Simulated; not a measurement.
# Metal on semiconductor: SiC/NbB2

Wanted: barrier heights, local density of states and T(E) for SiC/NbB2. The semiconductor is SiC zinc blende(111), undoped, with its far face capped by hydrogen, and the metal is NbB2 AlB2(0001), with SiC wurtzite(0001) between them (whole bilayers). After relaxation the nearest pair at the metal is B–Si at 2.87 Å, at a slant, too long for a bond. The common net has a side of 3.09 Å, which strains the semiconductor by -0.2 %, the layer between by +0.0 % and the metal by -0.6 %, against typed lattice constants near PBE's. The first steps treat the bulk crystals alone.

Program: an electronic-structure code. Level of theory: PBE DFT, plane waves, PAW files, in the first sound run; inputs show where later runs differ. Results are calculated unless marked as measured.

Report form: the programs' logs are mostly left out.

## 1. Starting point

It takes space group R3m (No. 160, trigonal). The conventional cell has a = 3.090 Å, b = 3.090 Å, c = 7.599 Å, α = 90.00°, β = 90.00°, γ = 120.00°. Nearest to Si lie 4 C at 1.89 to 1.90 Å. Nearest to C lie 4 Si at 1.89 to 1.90 Å. Farther neighbours are not listed.

## 2. The strained electrode, 6 atoms, electrode SiC zinc blende(111)

The electrode is held to the junction's net and relaxed along the normal; its spacing is used for the ideal lead layers.

input.yaml reads:

```yaml
crystal:
  lattice:
    - [3.09, 0.0, 0.0]
    - [-1.545, 2.6760184977, 0.0]
    - [0.0, 0.0, 7.5986039995]
  atoms:
    - { symbol: Si, position: [0.0, 0.0, 0.0] }
    - { symbol: C, position: [0.0, 0.0, 0.25] }
    - { symbol: Si, position: [0.3333333333, 0.6666666667, 0.3333333333] }
    - { symbol: C, position: [0.3333333333, 0.6666666667, 0.5833333333] }
    - { symbol: Si, position: [0.6666666667, 0.3333333333, 0.6666666667] }
    - { symbol: C, position: [0.6666666667, 0.3333333333, 0.9166666667] }
kpoints:
  mp_grid: { grid: [12, 12, 4] }
scf:
  occupations: { method: fermi_dirac, width: 0.1 }
  max_iter: 150
hamiltonian:
  xc: pbe
relax:
  f_tol: 0.01
  max_steps: 40
  cell: { fix: [a, b, angles] }
```

On the command line:

```
dft run input.yaml --threads 4 --pin off --max-ram 16384MiB --backend cpu --events-out ev --progress --plain --runs-dir out
```

It took 8.1 s on 4 threads of Arm Neoverse V1, shared host; peak memory 0.43 GiB.

Relaxation path:

```csv
step,energy less that of the first step (eV),largest force component (eV/Å),pressure (GPa),volume (Å³)
1,0.0000,0.0341,0.61,62.83
2,-0.0003,0.0284,0.79,62.78
3,-0.0004,0.0097,0.88,62.75
4*,-0.0003,0.0097,0.88,62.75
```

Relaxation steps marked * repeat the geometry before them on a plane-wave basis chosen anew for their cell, so energy and pressure can jump there.

Forces are held to the 18 operations that the run works with; a distortion that breaks them can't arise in this run.

| cell as run | before | after | change |
| --- | --- | --- | --- |
| a (Å) | 3.090 | 3.090 | +0.0 % |
| b (Å) | 3.090 | 3.090 | +0.0 % |
| c (Å) | 7.599 | 7.589 | -0.1 % |
| volume (Å³/atom) | 10.47 | 10.46 | -0.1 % |

Final coordinates:

```xyz
6
Lattice="3.0900 0.0000 0.0000 -1.5450 2.6760 0.0000 0.0000 0.0000 7.5890" Properties=species:S:1:pos:R:3 pbc="T T T"
Si    0.0000    0.0000    0.0004
C     0.0000    0.0000    1.8969
Si    0.0000    1.7840    2.5300
C     0.0000    1.7840    4.4265
Si    1.5450    0.8920    5.0597
C     1.5450    0.8920    6.9562
```

This step gave:

| Item | Value |
| --- | --- |
| free energy | -2661.4796 eV |
| Fermi energy | 10.12 eV |
| pressure | 0.8767 GPa |

## 3. The strained electrode, 3 atoms, electrode NbB2 AlB2(0001)

System of this step: NbB2. It takes space group P6/mmm (No. 191, hexagonal). Conventional cell: a = 3.090 Å, b = 3.090 Å, c = 3.335 Å, α = 90.00°, β = 90.00°, γ = 120.00°. Nearest to Nb lie 12 B at 2.44 Å. Nearest to B lie 3 B at 1.78 Å and 6 Nb at 2.44 Å. Farther neighbours are not listed.

input.yaml, the sections that differ from step 2:

```yaml
crystal:
  lattice:
    - [3.09, 0.0, 0.0]
    - [-1.545, 2.6760184977, 0.0]
    - [0.0, 0.0, 3.3349453376]
  atoms:
    - { symbol: Nb, position: [0.0, 0.0, 0.0] }
    - { symbol: B, position: [0.3333333333, 0.6666666667, 0.5] }
    - { symbol: B, position: [0.6666666667, 0.3333333333, 0.5] }
kpoints:
  mp_grid: { grid: [12, 12, 9] }
# scf, hamiltonian, relax: as in step 2
```

Wall time 2.9 s (4 threads); peak memory 0.35 GiB.

Step by step:

| step | energy less that of the first step (eV) | largest force component (eV/Å) | pressure (GPa) | volume (Å³) |
| --- | --- | --- | --- | --- |
| 1 | 0.0000 | 0.0000 | 3.12 | 27.58 |
| 2 | -0.0004 | 0.0000 | 1.73 | 27.71 |
| 3 | -0.0004 | 0.0000 | 2.03 | 27.68 |
| 4* | -0.0006 | 0.0000 | 2.04 | 27.68 |

Relaxation steps marked * repeat the geometry before them on a plane-wave basis chosen anew for their cell, so energy and pressure can jump there.

The run keeps the 24 symmetry operations that it works with, so distortions that break them were not tested.

```
conventional cell, symmetrised  before  after  change
                         a (Å)   3.090  3.090  +0.0 %
                         b (Å)   3.090  3.090  +0.0 %
                         c (Å)   3.335  3.348  +0.4 %
              volume (Å³/atom)    9.19   9.23  +0.4 %
```

Final coordinates:

```cif
data_structure
_symmetry_space_group_name_H-M 'P 1'
_symmetry_Int_Tables_number 1
_cell_length_a 3.0900
_cell_length_b 3.0900
_cell_length_c 3.3481
_cell_angle_alpha 90.000
_cell_angle_beta 90.000
_cell_angle_gamma 120.000
_cell_volume 27.68
loop_
_atom_site_label
_atom_site_type_symbol
_atom_site_fract_x
_atom_site_fract_y
_atom_site_fract_z
_atom_site_occupancy
Nb1 Nb 0.00000 0.00000 0.00000 1
B2 B 0.33333 0.66667 0.50000 1
B3 B 0.66667 0.33333 0.50000 1
```

This step gave:

```yaml
free_energy: -4866.3215 eV
fermi_energy: 18.44 eV
pressure: 2.037 GPa
```

The cell grew by 0.4 % in volume.

## 4. Relaxing the interfaces

System of this step: SiC/NbB2. The cell holds 23 atoms: 7 C, 7 Si, 6 B, 2 Nb and 1 H. Cell: a = 3.090 Å, b = 3.090 Å, c = 39.617 Å, α = 90.0°, β = 90.0°, γ = 120.0°. Vacuum lies along c.

The bonds at the contact set its dipole, and with it the barrier heights, so the interface is relaxed first in a short slab. The dipole correction removes the field between the unlike outer faces.

input.yaml reads:

```yaml
crystal:
  lattice:
    - [3.09, 0.0, 0.0]
    - [-1.545, 2.6760184977, 0.0]
    - [0.0, 0.0, 39.6174536749]
  atoms:
    - { symbol: C, position: [0.0, 0.0, 0.201931201] }
    - { symbol: Si, position: [0.33333333, 0.66666667, 0.2179144846] }
    - { symbol: C, position: [0.33333333, 0.66666667, 0.2658643356] }
    - { symbol: Si, position: [0.66666667, 0.33333333, 0.2818476193] }
    - { symbol: C, position: [0.66666667, 0.33333333, 0.3297974702] }
    - { symbol: Si, position: [0.0, 0.0, 0.3457807539] }
    - { symbol: C, position: [0.0, 0.0, 0.3942442421] }
    - { symbol: Si, position: [0.33333333, 0.66666667, 0.4099850317] }
    - { symbol: C, position: [0.33333333, 0.66666667, 0.4582311914] }
    - { symbol: Si, position: [0.0, 0.0, 0.473971981] }
    - { symbol: C, position: [0.0, 0.0, 0.5222181408] }
    - { symbol: Si, position: [0.33333333, 0.66666667, 0.5379589303] }
    - { symbol: C, position: [0.33333333, 0.66666667, 0.5862050901] }
    - { symbol: Si, position: [0.0, 0.0, 0.6019458796] }
    - { symbol: B, position: [0.33333333, 0.66666667, 0.6297114197] }
    - { symbol: B, position: [0.66666667, 0.33333333, 0.6297114197] }
    - { symbol: Nb, position: [0.0, 0.0, 0.6718007646] }
    - { symbol: B, position: [0.33333333, 0.66666667, 0.7138901094] }
    - { symbol: B, position: [0.66666667, 0.33333333, 0.7138901094] }
    - { symbol: Nb, position: [0.0, 0.0, 0.7559794542] }
    - { symbol: B, position: [0.33333333, 0.66666667, 0.798068799] }
    - { symbol: B, position: [0.66666667, 0.33333333, 0.798068799] }
    - { symbol: H, position: [0.0, 0.0, 0.1741656608] }
kpoints:
  mp_grid: { grid: [8, 8, 1] }
scf:
  occupations: { method: fermi_dirac, width: 0.1 }
  max_iter: 150
hamiltonian:
  xc: pbe
efield:
  axis: 3
  dipole_correction: true
relax:
  f_tol: 0.04
  max_steps: 60
output:
  forces: true
```

It took 80 s on 4 threads; peak memory 0.93 GiB.

Step by step:

| step | energy less that of the first step (eV) | largest force component (eV/Å) |
| --- | --- | --- |
| 1 | 0.0000 | 4.6966 |
| 2 | -0.8492 | 2.5781 |
| 3 | -1.5762 | 1.7574 |
| 4 | -2.2984 | 1.7536 |
| 5 | -2.8870 | 0.9946 |
| 6 | -3.2423 | 0.5557 |
| 7 | -3.3942 | 0.2707 |
| 8 | -3.4062 | 0.4193 |
| 9 | -3.4119 | 0.1249 |
| 10 | -3.4132 | 0.0081 |

The run keeps the 6 symmetry operations that it works with, so distortions that break them were not tested.

The atoms that moved most (Å):

```
atom     dx     dy     dz  length
Nb17  0.000  0.000  0.842   0.842
 B15  0.000  0.000  0.824   0.824
 B18  0.000  0.000  0.816   0.816
 B19  0.000  0.000  0.806   0.806
Nb20  0.000  0.000  0.786   0.786
 B22  0.000  0.000  0.774   0.774
 B21  0.000  0.000  0.773   0.773
 B16  0.000  0.000  0.757   0.757
```

This step gave:

* free energy: -16267.9787 eV
* Fermi energy: 6.808 eV

The largest force component on a free atom ends at 0.0081 eV/Å. At one or more of this run's solves the program warned of density in the dipole ramp over its bound, where dipole, forces and levels can be off.

## 5. The contact's transmission, atomic planes in the barrier 8, gap between the electrodes 12.47 Å

This step: PBE DFT, plane waves, PAW files; ballistic transmission by layer matching between semi-infinite leads.

System of this step: SiC/NbB2. The cell holds 41 atoms: 11 C, 11 Si, 12 B, 6 Nb and 1 H. Cell: a = 3.090 Å, b = 3.090 Å, c = 61.800 Å, α = 90.0°, β = 90.0°, γ = 120.0°. Regions: left electrode, 14 atoms (7 C and 7 Si); barrier, 8 atoms (4 C and 4 Si); right electrode, 18 atoms (12 B and 6 Nb). Vacuum lies along c.

The semiconductor is one lead and the metal the other. The lead's open channels mark its band edges against the Fermi level.

input.yaml reads:

```yaml
crystal:
  lattice:
    - [3.09, 0.0, 0.0]
    - [-1.545, 2.6760184977, 0.0]
    - [0.0, 0.0, 61.8003405539]
  atoms:
    - { symbol: C, position: [0.66666667, 0.33333333, 0.1310672389] }
    - { symbol: Si, position: [0.0, 0.0, 0.1413124218] }
    - { symbol: C, position: [0.0, 0.0, 0.1720000795] }
    - { symbol: Si, position: [0.33333333, 0.66666667, 0.1822452624] }
    - { symbol: C, position: [0.33333333, 0.66666667, 0.21293292] }
    - { symbol: Si, position: [0.66666667, 0.33333333, 0.223178103] }
    - { symbol: C, position: [0.66666667, 0.33333333, 0.2538657606] }
    - { symbol: Si, position: [0.0, 0.0, 0.2641109435] }
[... 29 atom lines left out ...]
    - { symbol: B, position: [0.33333333, 0.66666667, 0.8596441132] }
    - { symbol: B, position: [0.66666667, 0.33333333, 0.8596441132] }
    - { symbol: Nb, position: [0.0, 0.0, 0.8867320158] }
    - { symbol: H, position: [0.66666667, 0.33333333, 0.1132679842] }
kpoints:
  mp_grid: { grid: [12, 12, 1] }
scf:
  occupations: { method: fermi_dirac, width: 0.1 }
  max_iter: 150
hamiltonian:
  xc: pbe
efield:
  axis: 3
  dipole_correction: true
output:
  transmission:
    kmesh: [18, 18]
    e_range: [-2.5, 2.5]
    de: 0.05
    leads: [[5, 7], [31, 34]]
  dos: { projected: true, e_range: [-6, 5], de: 0.05 }
  write_potential: true
  write_density: true
  volumetric_format: npy
  elf: true
```

The job ended after 3.8 min (4 threads; peak memory 2.7 GiB).

This step gave:

```
free energy                                         : -38968.6847 eV
Fermi energy                                        : 9.936 eV
level to which the leads are filled                 : 0 eV from the Fermi level
transmission at the Fermi level (a spin, zone mean) : 0
channels of the lower lead                          : 0
channels of the upper lead                          : 1.330
potential step in the lower lead                    : 14.4 meV
potential step in the upper lead                    : 17.6 meV
```

One spin. Table of transmission, zone mean by energy, zero at the Fermi level:

```
energy (eV)  transmission, zone mean
      -2.50                    0.109
      -2.35                    0.133
      -2.25                   0.0825
      -2.10                   0.0591
      -1.95                   0.0666
      -1.80                   0.0576
      -1.70                   0.0486
      -1.55                   0.0279
      -1.40                  0.00787
      -1.30                   2.0e-8
      -1.15                        0
      -1.00                        0
      -0.90                        0
      -0.75                        0
      -0.60                        0
      -0.45                        0
      -0.35                        0
      -0.20                        0
      -0.05                        0
       0.00                        0
       0.05                        0
       0.20                        0
       0.35                   4.1e-7
       0.45                   3.1e-6
       0.60                   5.9e-4
       0.75                   8.3e-4
       0.90                  0.00143
       1.00                  0.00191
       1.15                  0.00331
       1.30                  0.00919
       1.40                   0.0126
       1.55                   0.0180
       1.70                   0.0275
       1.80                   0.0470
       1.95                   0.0516
       2.00                   0.0671
       2.10                   0.0797
       2.25                    0.134
       2.35                    0.157
       2.50                    0.167
```

One spin. Open channels, zone mean against energy, zero at the Fermi level:

```csv
energy (eV),lower lead,upper lead
-2.50,1.28,0.546
-2.35,1.10,0.528
-2.25,0.972,0.343
-2.10,0.75,0.231
-1.95,0.583,0.231
-1.80,0.435,0.225
-1.70,0.380,0.225
-1.55,0.287,0.324
-1.40,0.120,0.509
-1.30,0.0247,0.491
-1.15,0,0.602
-1.00,0,0.756
-0.90,0,0.830
-0.75,0,0.904
-0.60,0,1.03
-0.45,0,0.997
-0.35,0,1.03
-0.20,0,1.24
-0.05,0,1.33
0.00,0,1.33
0.05,0,1.38
0.20,0.00926,1.55
0.35,0.0648,1.69
0.45,0.0648,1.74
0.60,0.120,1.81
0.75,0.139,2.00
0.90,0.176,1.98
1.00,0.176,2.00
1.15,0.231,2.03
1.30,0.306,1.79
1.40,0.343,1.83
1.55,0.343,1.65
1.70,0.435,1.73
1.80,0.472,1.69
1.95,0.528,1.82
2.10,0.602,1.50
2.25,0.602,1.90
2.35,0.639,1.88
2.50,0.75,1.95
```

Projected DOS an atom over height of the atomic layer and energy from the Fermi level. Layers: H C Si C Si C Si C Si C Si C Si C Si C Si C Si C Si C Si B2 Nb B2 Nb B2 Nb B2 Nb B2 Nb B2 Nb; projections on atoms miss part of the total, and the computed bands can run out at the top of the range; a column is the mean of 3 neighbouring layers, the last of those left over.

Ten even steps from '_' (0.00 states/eV) to '@' (1.18 states/eV), each cell a mean:
```
::::::::::::::::------::
::::::::::::--::--::----
::::::::::::::..--::==**
....::::::::::::**--==++
............::..%%++@@**
__..............%%++##--
______________..**--****
______________..++==##%%
______________..++==++**
______________::==--++**
______________::--::==%%
________________::..::##
________________..__..==
..::..::..::..==::__....
::--::==::--::::::..::--
::++--++--++------..::==
::++--++--++==----::==--
::++====--++==--**==++--
::++==++====----**++**==
::==--==--==::--******--
::--::------::------==::
--::::--::::::::------::
```
Columns: height of the atomic layer (Å) from 7.94 to 54.0 (not evenly spaced); rows upwards: energy from the Fermi level (eV) from -6 to 5.

ELF in the ca plane at fractional y = 0.333, with atoms of C and Si and B and H within 0.2 Å of it. It is the smooth field of the valence electrons, not physical close to the nuclei.

Values, 5 rows by 16 columns, each cell a mean:
```
0.18 0.24 0.32 0.13 0.32 0.25 0.55 0.61 0.32 0.36 0.57 0.46 0.26 0.56 0.55 0.24
0.05 0.04 0.07 0.03 0.06 0.13 0.46 0.19 0.43 0.51 0.18 0.51 0.40 0.34 0.40 0.37
0.17 0.23 0.31 0.14 0.32 0.25 0.54 0.59 0.32 0.36 0.56 0.46 0.26 0.56 0.55 0.24
0.44 0.64 0.72 0.40 0.79 0.53 0.43 0.60 0.28 0.27 0.56 0.32 0.29 0.48 0.43 0.29
0.45 0.65 0.73 0.40 0.81 0.53 0.42 0.59 0.28 0.28 0.56 0.32 0.30 0.47 0.43 0.31
```
Columns run along c (16.0 Å, from fractional 0.47 to 0.73 of the cell), rows up along a (3.1 Å). Atoms in or near the plane, at fractional coordinates: B at (0.59, 0.67), B at (0.64, 0.67), B at (0.70, 0.67).

Electrostatic potential energy in the ca plane at fractional y = 0.333, with atoms of C and Si and B and H within 0.2 Å of it. With pseudopotentials it is smooth inside the atoms' cores, unlike the true potential.

Ten even steps from '0' (-45 eV) to '9' (14 eV), each cell a mean:
```
99999999999999999999878899999989999755689878
99999999999999999867313899999999998400277313
99999999999999999614101799999999997300166101
99999999999999999877414899999999998510378414
99999999999999999999888899999889999866789888
99999999999999999999988789998878999888999988
99999999999999999999987788998778999999999987
99999999999999999999988889998888999988899988
```
Columns run along c (16.0 Å, from fractional 0.01 to 0.27 of the cell; values clipped at the 3rd and 97th percentile), rows up along a (3.1 Å). Atoms in or near the plane, at fractional coordinates: C at (0.13, 0.67), Si at (0.22, 0.67), C at (0.25, 0.67), H at (0.11, 0.67).

Valence density in the ca plane at fractional y = 0.333, with atoms of C and Si and B and H within 0.2 Å of it. It is the smooth field of the valence electrons, not physical close to the nuclei.

Ten even steps from '0' (0.0 e/Å³) to '9' (1.0 e/Å³), each cell a mean:
```
10011221001122111135543223345643232345653232
00000000000000001246653212356663222246664222
00000000000000001254453212355364212355364211
00000010000000001246653212356663222246664222
11012221101222111135543233345543233335543333
32124653212465311123433476334433466434433466
42236874223687421123333698433433698433433599
31124553112455311123433465334433465334443466
```
Columns run along c (16.0 Å, from fractional 0.47 to 0.73 of the cell), rows up along a (3.1 Å). Atoms in or near the plane, at fractional coordinates: B at (0.59, 0.67), B at (0.64, 0.67), B at (0.70, 0.67).

The semiconductor's channels close between -1.30 and +0.10 eV. In the worse lead the potential repeats within 18 meV, which the program lets pass. At one or more of this run's solves the program warned of density in the dipole ramp over its bound, where dipole, forces and levels can be off.

(Part 1 of 2 ends here.)

[Logs are printed without paths, hosts, clocks, repeated set-up lines and the standing remarks that a program may print on its own settings, such as how far it seeks lower states.]

[Hosts, paths, dates, database ids (printed as entryN), source tags and the programs' standing remarks are cut or masked in the printed files.]
